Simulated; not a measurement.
# The 1T-HfTe2 monolayer between two gates

Wanted: Fermi level and gate voltage of the 1T-HfTe2 monolayer as it is charged.

Calculated with an electronic-structure code; plane-wave DFT, PBE-D3(BJ), built-in PAW.

## 1. Set-up

The cell holds 3 atoms: 2 Te and 1 Hf. Cell: a = 3.970 Å, b = 3.970 Å, c = 38.593 Å, α = 90.0°, β = 90.0°, γ = 120.0°. Vacuum lies along c.

## 2. Relaxation

The starting cell is a guess, so the in-plane lattice and the atoms are relaxed first, with the slab cut off from its images along the normal.

input.yaml

```yaml
crystal:
  lattice:
    - [3.97, 0.0, 0.0]
    - [-1.985, 3.438120853, 0.0]
    - [0.0, 0.0, 38.5931473298]
  atoms:
    - { symbol: Te, position: [0.6666666667, 0.3333333333, 0.4508572429] }
    - { symbol: Hf, position: [0.0, 0.0, 0.5] }
    - { symbol: Te, position: [0.3333333333, 0.6666666667, 0.5491427571] }
  periodic: [true, true, false]
kpoints:
  mp_grid: { grid: [12, 12, 1] }
hamiltonian:
  xc: pbe
  dispersion: d3bj
scf:
  occupations: { method: fermi_dirac, width: 0.05 }
  convergence: { dr2_threshold: 1.0e-09 }
relax:
  f_tol: 0.004
  max_steps: 90
  cell: {}
output:
  write_potential: true
  write_density: true
  volumetric_format: npy
```

On the command line:

```bash
> dft run input.yaml --threads 4 --pin off --max-ram 12288MiB --backend cpu --events-out ev --progress --plain --runs-dir out
```

Numbers of over 12 decimals in the logs are rounded to 6 here.

Output:

```text
Warning: relax.cell: scf.convergence.dr2_threshold = 1e-9 eV is looser than the 1.57686496665e-10 eV advised for a relaxation that steers and ends on the stress (1e-10 eV for each atom of the cell: 3, times the square of relax.cell.stress_2d_tol = 0.05 N/m over 13.8 Å (the atoms' height at the walk's start and 5 Å past either face), 3.625e-2 GPa, over a crystal's default 0.05). What an SCF threshold leaves in a stress goes as its square root, and in the free energy as the threshold itself, and one threshold admits the most on a small cell: [figures from the program's tests cut] Set scf.convergence.dr2_threshold to 1.57686496665e-10 eV or tighter. [rest of the remark cut]
Engine: dft, aarch64-unknown-linux-gnu
Pseudopotentials: kind: paw
Pseudopotential: Te, paw, valence charge 16, recommended cutoff 420 eV (normal), Te.paw
Pseudopotential: Hf, paw, valence charge 26, recommended cutoff 420 eV (normal), Hf.paw
Functional definition: PBE
  parameter kappa = 0.804
  parameter beta = 0.066725
  exchange = pbe_x(kappa = kappa, mu = beta*pi^2/3)
  correlation = pbe_c(beta = beta)
Crystal: 3 atoms, lattice volume = 526.771 Å³
Basis set: ecut = 420 eV, 10413 PW (Γ), exchange–correlation on 54×54×540 points (8 copies of the dense FFT grid, shifted against one another)
Bands: 35, of which v1, the nominal top of the filled ones, is band 29 counted from 1 (28 counted from 0)
Symmetry: 12 space group operations
Space group: P-3m1 (ITA 164), of the structure as read, at distance tolerance 8.1e-5 Å
k-points: 19 of 144
Non-local potential: Te, projectors of the file, l = 0: 2, l = 1: 2, l = 2: 2, l = 3: 2
Non-local potential: Hf, projectors of the file, l = 0: 3, l = 1: 2, l = 2: 2, l = 3: 3
PAW form: soft (Blöchl's): semilocal exchange-correlation on the pseudo side does not see the compensation charge
PAW one-centre angular grid: Te, 590 points (default); XC on 64 Gauss nodes
PAW one-centre angular grid: Hf, 590 points (default); XC on 64 Gauss nodes
Initial density: superposition of atomic densities (neutral atoms: chi_scale 0, normalization atom), corrected by the library's trained network
Initial wavefunctions: pseudopotential atomic-orbital guess
Functional: x = pbe(κ = 0.804, μ = 0.219515), c = pbe(β = 0.066725)
SCF iter   1: F=—  HF=-29684.474458 eV  |F-HF|=—  |Δ(HF+E_count)|=         —  Δρ=8.02e-4  dr2=1.40e-2  ethr=1.77e-3  ⟨swp⟩=14.2  Hψ=3948  notcnv=0  defer=4
preconditioner: auto → LDOS  [insulator: Δε(μ)=0.117 eV  Ē_g=11.196 eV  σ=0.050 eV  W_gap=0.50  n_scr=52 (ndim 8)  ℏωp=8.9 eV  f_vac=0.798  D(μ)=0.87/eV (n_scr^D=6)  ε∞_Penn≈1.6  β→1.0]
SCF iter   2: F=—  HF=-29684.480090 eV  |F-HF|=—  |Δ(HF+E_count)|=   5.63e-3  Δρ=1.13e-3  dr2=4.75e-2  ethr=2.42e-5  ⟨swp⟩=3.9  Hψ=1802  notcnv=0  defer=16
SCF iter   3: F=—  HF=-29684.472840 eV  |F-HF|=—  |Δ(HF+E_count)|=   7.25e-3  Δρ=1.58e-4  dr2=4.20e-4  ethr=2.42e-5  ⟨swp⟩=3.0  Hψ=1409  notcnv=0  defer=16
SCF iter   4: F=—  HF=-29684.472790 eV  |F-HF|=—  |Δ(HF+E_count)|=   5.03e-5  Δρ=4.62e-5  dr2=1.97e-5  ethr=7.24e-7  ⟨swp⟩=3.8  Hψ=1388  notcnv=0  defer=16
SCF iter   5: F=—  HF=-29684.472796 eV  |F-HF|=—  |Δ(HF+E_count)|=   6.58e-6  Δρ=1.91e-5  dr2=2.59e-6  ethr=3.39e-8  ⟨swp⟩=3.0  Hψ=1485  notcnv=0  defer=16
SCF iter   6: F=—  HF=-29684.472814 eV  |F-HF|=—  |Δ(HF+E_count)|=   1.84e-5  Δρ=5.15e-6  dr2=2.91e-7  ethr=4.46e-9  ⟨swp⟩=2.5  Hψ=1266  notcnv=0  defer=16
SCF iter   7: F=—  HF=-29684.472815 eV  |F-HF|=—  |Δ(HF+E_count)|=   1.18e-7  Δρ=1.81e-6  dr2=3.09e-8  ethr=5.01e-10  ⟨swp⟩=2.9  Hψ=1568  notcnv=0  defer=16
SCF iter   8: F=-29684.472815 eV  HF=-29684.472815 eV  |F-HF|=1.71e-8  |Δ(HF+E_count)|=   1.17e-7  Δρ=3.33e-7  dr2=2.97e-10  ethr=1.72e-12  ⟨swp⟩=11.7  Hψ=5809  notcnv=0
SCF 1 converged in 8 iterations: F = -29684.472815 eV  dr2 = 2.97e-10
  greatest PAW one-centre occupation: 0.998 electrons in one spin orbital (limit 2), on the Hf atom at site 1 (counted from 0), in its partial waves of l = 3
relax step   1: F+E_penalty+E_count = -29684.47281474 eV  Δ(F+E_penalty+E_count) = +0.000e0 eV  max|allowed force component| = 1.095e0 eV/Å  Δτ_max = 0.0000 Å  P = -2.978 N/m  Ω = 526.771 Å³  fix = [c, alpha, beta]  reactions: c +0.000 N/m  (8 SCF iters, accepted)
Crystal: 3 atoms, lattice volume = 521.403 Å³
Basis set: ecut = 420 eV, 10329 PW (Γ), exchange–correlation on 54×54×540 points (8 copies of the dense FFT grid, shifted against one another)
Initial density: handed on by an earlier stage of this run
Initial wavefunctions: those handed on with the density
iter 1 solved again at ethr=4.35e-4 eV; its pass at ethr=3.10e-3 eV (dr2=2.52e-1 eV) is discarded
SCF iter   1: F=—  HF=-29684.617192 eV  |F-HF|=—  |Δ(HF+E_count)|=         —  Δρ=4.03e-3  dr2=2.55e-1  ethr=4.35e-4  ⟨swp⟩=2.2  Hψ=4492  notcnv=0
preconditioner: auto → LDOS  [metal: Δε(μ)=0.049 eV  Ē_g=11.503 eV  σ=0.050 eV  W_gap=0.23  n_scr=52 (ndim 8)  ℏωp=8.9 eV  f_vac=0.809  D(μ)=1.05/eV (n_scr^D=6)  β→1.0]
SCF iter   2: F=—  HF=-29684.612248 eV  |F-HF|=—  |Δ(HF+E_count)|=   4.94e-3  Δρ=2.78e-3  dr2=2.22e-1  ethr=4.35e-4  ⟨swp⟩=5.1  Hψ=1320  notcnv=0  defer=2
SCF iter   3: F=—  HF=-29684.577304 eV  |F-HF|=—  |Δ(HF+E_count)|=   3.49e-2  Δρ=6.27e-4  dr2=6.91e-3  ethr=3.83e-4  ⟨swp⟩=4.3  Hψ=1288  notcnv=0  defer=4
SCF iter   4: F=—  HF=-29684.575685 eV  |F-HF|=—  |Δ(HF+E_count)|=   1.62e-3  Δρ=1.44e-4  dr2=7.64e-5  ethr=1.19e-5  ⟨swp⟩=3.5  Hψ=1491  notcnv=0  defer=6
SCF iter   5: F=—  HF=-29684.575779 eV  |F-HF|=—  |Δ(HF+E_count)|=   9.45e-5  Δρ=5.25e-5  dr2=1.32e-5  ethr=1.32e-7  ⟨swp⟩=3.1  Hψ=1498  notcnv=0  defer=6
SCF iter   6: F=—  HF=-29684.575780 eV  |F-HF|=—  |Δ(HF+E_count)|=   1.12e-6  Δρ=1.90e-5  dr2=9.63e-7  ethr=2.27e-8  ⟨swp⟩=3.0  Hψ=1488  notcnv=0  defer=6
SCF iter   7: F=—  HF=-29684.575801 eV  |F-HF|=—  |Δ(HF+E_count)|=   2.10e-5  Δρ=5.98e-6  dr2=8.78e-8  ethr=1.66e-9  ⟨swp⟩=3.0  Hψ=1299  notcnv=0  defer=6
SCF iter   8: F=—  HF=-29684.575802 eV  |F-HF|=—  |Δ(HF+E_count)|=   6.84e-7  Δρ=1.27e-6  dr2=6.17e-9  ethr=1.51e-10  ⟨swp⟩=2.8  Hψ=1278  notcnv=0  defer=6
SCF iter   9: F=-29684.575802 eV  HF=-29684.575802 eV  |F-HF|=4.53e-9  |Δ(HF+E_count)|=   5.03e-8  Δρ=1.79e-7  dr2=8.16e-11  ethr=1.72e-12  ⟨swp⟩=12.3  Hψ=5054  notcnv=0
SCF 2 converged in 9 iterations: F = -29684.575802 eV  dr2 = 8.16e-11
  greatest PAW one-centre occupation: 0.998 electrons in one spin orbital (limit 2), on the Hf atom at site 1 (counted from 0), in its partial waves of l = 0
relax step   2: F+E_penalty+E_count = -29684.57580203 eV  Δ(F+E_penalty+E_count) = -1.030e-1 eV  max|allowed force component| = 7.060e-1 eV/Å  Δτ_max = 0.1986 Å  P = +1.133 N/m  Ω = 521.403 Å³  energy of the carried Pulay correction = +1.595e-4 eV  fix = [c, alpha, beta]  reactions: c +0.000 N/m  (9 SCF iters, accepted)
Crystal: 3 atoms, lattice volume = 518.813 Å³
Basis set: ecut = 420 eV, 10257 PW (Γ), exchange–correlation on 54×54×540 points (8 copies of the dense FFT grid, shifted against one another)
iter 1 solved again at ethr=7.74e-5 eV; its pass at ethr=3.10e-3 eV (dr2=4.49e-2 eV) is discarded
SCF iter   1: F=—  HF=-29684.634552 eV  |F-HF|=—  |Δ(HF+E_count)|=         —  Δρ=1.59e-3  dr2=3.28e-2  ethr=7.74e-5  ⟨swp⟩=2.7  Hψ=3808  notcnv=0
preconditioner: auto → LDOS  [metal: Δε(μ)=0.032 eV  Ē_g=11.357 eV  σ=0.050 eV  W_gap=0.16  n_scr=52 (ndim 8)  ℏωp=8.9 eV  f_vac=0.802  D(μ)=1.09/eV (n_scr^D=6)  β→1.0]
SCF iter   2: F=—  HF=-29684.633762 eV  |F-HF|=—  |Δ(HF+E_count)|=   7.91e-4  Δρ=9.76e-4  dr2=2.98e-2  ethr=5.66e-5  ⟨swp⟩=4.0  Hψ=1117  notcnv=0
SCF iter   3: F=—  HF=-29684.629982 eV  |F-HF|=—  |Δ(HF+E_count)|=   3.78e-3  Δρ=2.95e-4  dr2=1.54e-3  ethr=5.14e-5  ⟨swp⟩=3.3  Hψ=1103  notcnv=0
SCF iter   4: F=—  HF=-29684.629706 eV  |F-HF|=—  |Δ(HF+E_count)|=   2.76e-4  Δρ=7.91e-5  dr2=3.53e-5  ethr=2.65e-6  ⟨swp⟩=3.6  Hψ=1466  notcnv=0
SCF iter   5: F=—  HF=-29684.629742 eV  |F-HF|=—  |Δ(HF+E_count)|=   3.56e-5  Δρ=2.55e-5  dr2=3.70e-6  ethr=6.08e-8  ⟨swp⟩=3.1  Hψ=1402  notcnv=0
SCF iter   6: F=—  HF=-29684.629761 eV  |F-HF|=—  |Δ(HF+E_count)|=   1.94e-5  Δρ=1.21e-5  dr2=4.46e-7  ethr=6.37e-9  ⟨swp⟩=3.1  Hψ=1482  notcnv=0
SCF iter   7: F=—  HF=-29684.629763 eV  |F-HF|=—  |Δ(HF+E_count)|=   1.73e-6  Δρ=3.13e-6  dr2=3.31e-8  ethr=7.69e-10  ⟨swp⟩=3.0  Hψ=1425  notcnv=0
SCF iter   8: F=—  HF=-29684.629763 eV  |F-HF|=—  |Δ(HF+E_count)|=   2.14e-7  Δρ=7.25e-7  dr2=2.13e-9  ethr=5.70e-11  ⟨swp⟩=3.6  Hψ=1503  notcnv=0
SCF iter   9: F=-29684.629763 eV  HF=-29684.629763 eV  |F-HF|=1.68e-9  |Δ(HF+E_count)|=   2.36e-8  Δρ=1.10e-7  dr2=3.76e-11  ethr=1.72e-12  ⟨swp⟩=11.7  Hψ=4848  notcnv=0
SCF 3 converged in 9 iterations: F = -29684.629763 eV  dr2 = 3.76e-11
relax step   3: F+E_penalty+E_count = -29684.62976298 eV  Δ(F+E_penalty+E_count) = -5.396e-2 eV  max|allowed force component| = 4.913e-2 eV/Å  Δτ_max = 0.0854 Å  P = -0.519 N/m  Ω = 518.813 Å³  energy of the carried Pulay correction = +2.370e-4 eV  fix = [c, alpha, beta]  reactions: c -0.000 N/m  (9 SCF iters, accepted)
[...]
relax step   4: F+E_penalty+E_count = -29684.63224897 eV  Δ(F+E_penalty+E_count) = -2.486e-3 eV  max|allowed force component| = 9.978e-3 eV/Å  Δτ_max = 0.0031 Å  P = -0.255 N/m  Ω = 514.753 Å³  energy of the carried Pulay correction = +3.593e-4 eV  fix = [c, alpha, beta]  reactions: c -0.000 N/m  (7 SCF iters, accepted)
[...]
relax step   5: F+E_penalty+E_count = -29684.63335183 eV  Δ(F+E_penalty+E_count) = -1.103e-3 eV  max|allowed force component| = 2.014e-3 eV/Å  Δτ_max = 0.0080 Å  P = +0.018 N/m  Ω = 509.592 Å³  energy of the carried Pulay correction = +5.162e-4 eV  fix = [c, alpha, beta]  reactions: c +0.000 N/m  (8 SCF iters, accepted)
Initial wavefunctions: pseudopotential atomic-orbital guess (no wavefunctions were taken with the density)
iter 1 solved again at ethr=1.80e-7 eV; its pass at ethr=3.10e-3 eV (dr2=1.05e-4 eV) is discarded
SCF iter   1: F=—  HF=-29684.632760 eV  |F-HF|=—  |Δ(HF+E_count)|=         —  Δρ=1.39e-5  dr2=1.38e-7  ethr=1.80e-7  ⟨swp⟩=6.8  Hψ=6761  notcnv=0
preconditioner: auto → LDOS  [metal: Δε(μ)=0.101 eV  Ē_g=11.386 eV  σ=0.050 eV  W_gap=0.45  n_scr=52 (ndim 8)  ℏωp=9.0 eV  f_vac=0.802  D(μ)=0.94/eV (n_scr^D=6)  β→1.0]
SCF iter   2: F=—  HF=-29684.632803 eV  |F-HF|=—  |Δ(HF+E_count)|=   4.27e-5  Δρ=1.21e-5  dr2=6.33e-7  ethr=2.38e-10  ⟨swp⟩=4.9  Hψ=2197  notcnv=0
SCF iter   3: F=—  HF=-29684.632801 eV  |F-HF|=—  |Δ(HF+E_count)|=   1.16e-6  Δρ=3.90e-6  dr2=1.38e-7  ethr=2.38e-10  ⟨swp⟩=3.4  Hψ=1545  notcnv=0
SCF iter   4: F=—  HF=-29684.632801 eV  |F-HF|=—  |Δ(HF+E_count)|=   5.85e-9  Δρ=6.83e-7  dr2=7.98e-9  ethr=2.37e-10  ⟨swp⟩=2.9  Hψ=1450  notcnv=0
SCF iter   5: F=-29684.632801 eV  HF=-29684.632801 eV  |F-HF|=1.68e-9  |Δ(HF+E_count)|=  9.93e-10  Δρ=1.69e-7  dr2=1.56e-10  ethr=1.72e-12  ⟨swp⟩=13.9  Hψ=6212  notcnv=0
SCF 6 converged in 5 iterations: F = -29684.632801 eV  dr2 = 1.56e-10
relax step   6: F+E_penalty+E_count = -29684.63280142 eV  Δ(F+E_penalty+E_count) = +5.504e-4 eV  max|allowed force component| = 2.142e-3 eV/Å  Δτ_max = 0.0000 Å  P = +0.019 N/m  Ω = 509.592 Å³  fix = [c, alpha, beta]  reactions: c +0.000 N/m  stress off target by 1.86e-2 N/m on what of the cell is left free  SCF on the basis re-selected at this cell (its energy is not comparable with the rows above)  (5 SCF iters)
basis re-selected at this cell: Δ(F+E_penalty+E_count) = +5.504e-4 eV, ΔP = +0.001 N/m vs the last step (what re-selecting the basis moved, of the pressure what is left beyond the Pulay correction that the steps carried, after the strain that the cell walked since its last selection, with what the two solves' SCF thresholds leave and, on support functions, any second-order correction that the steps lacked; it is no m [...]
SCF converged after 5 iterations
Free energy (F): -29684.632801 eV
Harris-Foulkes:  -29684.632801 eV  (|F-HF|=1.68e-9)
Internal energy: -29684.625467 eV  (E = F + TS)
E sigma→0 (E₀):  -29684.629134 eV
Entropy (-TS):   -0.007335 eV (-2.445 meV/atom)
Fermi energy:    -4.687090 eV
--- Per-component energies (eV) ---
  E_band       = -1567.534811
  E_kinetic    = 782.040311
  E_local      = -193201.636950  (includes V_loc(G=0)·N_el)
  E_nonlocal   = -1864.450175
  E_hartree    = 96262.521923
  E_xc         = -547.815660
  E_vxc        = -473.424178  (∫ρ·V_xc dr)
  E_paw        = -16251.669477  (= ΣΔE_a)
  E_vpaw       = 664.895262  (= ΣTr[D̂ρ^β])
  E_aug_tail   = -0.000393  (compensation charges beyond the density's cutoff)
  E_ewald      = 85137.297169
  E_disp       = -0.912215  (pairwise vdW)
  E_smearing   = -0.007335  (= −TS)
  E_closure    = 0.000000  (closes the sum)
  Σ components = -29684.632801   (vs F -29684.632801, Δ=0.00e0)
--- Forces (eV/Å), atoms counted from 1 ---
  atom   1  Te    -0.00000000    -0.00000000    -0.00214248
  atom   2  Hf     0.00000000    -0.00000000     0.00000000
  atom   3  Te    -0.00000000     0.00000000     0.00214248
  max |Σ_I F_I| component: 2.31e-18 eV/Å
--- 2D stress c σ (N/m, compression-positive) ---
        0.018639      -0.000000       0.000000
        0.000000       0.018639       0.000000
        0.000000       0.000000       0.000000
  P = ½ c Tr σ = 0.0186 N/m
--- Band table (eV; the first three rows and the last of 19) ---
  k-point 0: bands = [... 25 lower, -6.6263, -6.2433, -4.2094, -4.2094, -3.7560, -3.6969, -3.6969, -0.8720, ... 2 higher]
  k-point 1: bands = [... 25 lower, -6.6051, -5.9675, -5.0449, -4.6145, -3.7921, -3.2958, -3.2925, -1.0000, ... 2 higher]
  k-point 2: bands = [... 25 lower, -6.5669, -6.2696, -5.7713, -5.1108, -3.9964, -2.9388, -2.8269, -1.4445, ... 2 higher]
  k-point 18: bands = [... 25 lower, -8.3862, -7.2860, -6.9306, -6.9306, -3.0008, -2.6067, -2.6067, -0.7840, ... 2 higher]
  the weakly bound empty levels are not read free of the cell's end (no_gap_told)
--- Relaxed structure (5 steps of the walk, 5 accepted, 1 SCFs on fresh bases) ---
  F+E_penalty+E_count = -29684.63280142 eV   max|allowed force component| = 2.142e-3 eV/Å   (the final SCF, on the basis selected at the relaxed cell)
  cell:  # Å, volume = 509.5924 Å³
    - [3.904731, 0.0, 0]
    - [-1.952365, 3.381596, 0]
    - [0, 0, 38.5931473298]
  atoms:
    - { symbol: Te, position: [0.666667, 0.333333, 0.453503] }
    - { symbol: Hf, position: [0, 0, 0.500000] }
    - { symbol: Te, position: [0.333333, 0.666667, 0.546497] }
```

Elapsed: 37 s, on 4 threads of Arm Neoverse V1, shared host; peak memory 1 GiB; 2.4 min of CPU time.

Step by step:

```tsv
step	energy less that of the first step (eV)	largest force component (eV/Å)	volume (Å³)
1	0.0000	1.0946	526.77
2	-0.1030	0.7060	521.40
3	-0.1569	0.0491	518.81
4	-0.1594	0.0100	514.75
5	-0.1605	0.0020	509.59
6*	-0.1600	0.0021	509.59
```

Relaxation steps marked * repeat the geometry before them on a plane-wave basis chosen anew for their cell, so energy and pressure can jump there.

Forces are held to the 12 operations that the run works with; a distortion that breaks them can't arise in this run.

```tsv
cell as run	before	after	change
a (Å)	3.970	3.905	-1.6 %
b (Å)	3.970	3.905	-1.6 %
```

The atoms that moved most (Å, along periodic axes as changes of fractional coordinates times the final cell, across vacuum about the mean position):

```tsv
atom	dx	dy	dz	length
Te1	0.000	0.000	0.102	0.102
Te3	0.000	0.000	-0.102	0.102
```

Final coordinates:

```xyz
3
Lattice="3.9047 0.0000 0.0000 -1.9524 3.3816 0.0000 0.0000 0.0000 38.5931" Properties=species:S:1:pos:R:3
Te    1.9524    1.1272   17.5021
Hf    0.0000    0.0000   19.2966
Te    0.0000    2.2544   21.0910
```

Numbers from this step:

```
energy at zero smearing : -29684.6291 eV
```

The lattice constant a goes from 3.970 to 3.905 Å.

[end of part 1 of 4]

[Logs are printed without paths, hosts, clocks, repeated set-up lines and the standing remarks that a program may print on its own settings, such as how far it seeks lower states.]

[Hosts, paths, dates, database ids (printed as entryN), source tags and the programs' standing remarks are cut or masked in the printed files.]

[Maps of the electrostatic potential energy from the program leave out the sawtooth potential of an applied field or a dipole correction, so their vacuum need not be flat; planar profiles and work functions include it.]
